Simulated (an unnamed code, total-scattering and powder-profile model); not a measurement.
# What does this PDF say?

The sample is crystalline NaMnBr3. G(r) = 4πr[ρ(r) − ρ₀] is calculated in real space: each pair gives a Gaussian of variance (Ui + Uj)(1 − δ₂/r² + Qbroad²r²) and weight bi bj/⟨b⟩², damped by exp(−(Qdamp r)²/2) and cut at Qmax. Settings: X-ray weights (bi = Z), Uiso Br 0.0058, Mn 0.0086, Na 0.0095 Å², Qmax 18 Å⁻¹, Qdamp 0.005 Å⁻¹, Qbroad 0.01 Å⁻¹, δ₂ 0 Å², r up to 10.0 Å.

```
r (Å)  G (Å⁻²)
 0.90    -0.41
 1.00    -0.47
 1.20    -0.52
 1.30    -0.61
 1.40    -0.62
 1.60    -0.73
 1.70    -0.79
 1.80    -0.75
 2.00    -0.95
 2.10    -0.90
 2.20    -0.89
 2.40    -0.36
 2.50     1.19
 2.60     2.14
 2.70     1.33
 2.90    -1.08
 3.00    -1.35
 3.10    -1.42
 3.30    -1.42
 3.40    -1.41
 3.50     0.79
 3.70     7.40
 3.80     4.55
 3.90    -0.02
 4.10    -1.58
 4.20    -1.70
 4.30    -1.95
 4.50    -1.10
 4.60    -1.56
 4.70    -1.84
 4.90    -2.14
 5.00    -1.67
 5.10     0.41
 5.30     1.25
 5.40    -1.04
 5.50    -2.25
 5.60    -1.49
 5.80     2.86
 5.90     2.85
 6.00     0.01
 6.20    -0.09
 6.30     5.08
 6.40     7.44
 6.60    -0.60
 6.70    -3.09
 6.80    -2.97
 7.00    -3.22
 7.10    -3.13
 7.20    -1.21
 7.40     2.77
 7.50     0.85
 7.60    -1.39
 7.80     2.00
 7.90     1.51
 8.00    -0.92
 8.20     3.86
 8.30     4.21
 8.40     0.17
 8.50    -2.64
 8.70    -2.61
 8.80    -3.26
 8.90    -1.99
 9.10    -1.14
 9.20    -2.00
 9.30    -1.03
 9.50    -0.90
 9.60     2.01
 9.70     7.55
 9.90     3.38
10.00    -2.74
```

**Question.** Assign the peaks at low r and give the coordination.

| maximum (Å) | G (Å⁻²) | heaviest pairs near it |
| --- | --- | --- |
| 2.60 | 2.1 | Br–Mn 2.611 Å, 2 per Br on average |
| 3.69 | 7.4 | Br–Br 3.692 Å, 8 per Br on average; Br–Na 3.692 Å, 4 per Br on average |

Weights bi bj/⟨b⟩² an atom pair: Br–Br 1.54, Br–Mn 1.10, Br–Na 0.48, Mn–Mn 0.79, Mn–Na 0.35, Na–Na 0.15.

Below the shortest distance G follows −4πρ₀r with ρ₀ = 0.0351 Å⁻³, a slope of -0.441 Å⁻³. The cut at Qmax adds ripples of period 2π/Qmax = 0.35 Å.

The structure:

Space group Pm-3m (no. 221), a = 5.2218 Å.

| site | atom | x | y | z |
| --- | --- | --- | --- | --- |
| 3c | Br | 0 | 1/2 | 1/2 |
| 1b | Mn | 1/2 | 1/2 | 1/2 |
| 1a | Na | 0 | 0 | 0 |

The structure is made up (other elements in a known structure type) and was relaxed with DFT (PBEsol) in that symmetry; it need not be stable.

Measured cost: 13 s on 4 threads of Arm Neoverse N1, shared host (unnamed code, cell relaxation, PBEsol, spin-polarised, NaMnBr3, 5 atoms, k-mesh 5×5×5, cutoff 420 eV).

[Logs are printed without paths, hosts, clocks, repeated set-up lines and the standing remarks that a program may print on its own settings, such as how far it seeks lower states.]

[A formula made up here can match a known compound.]
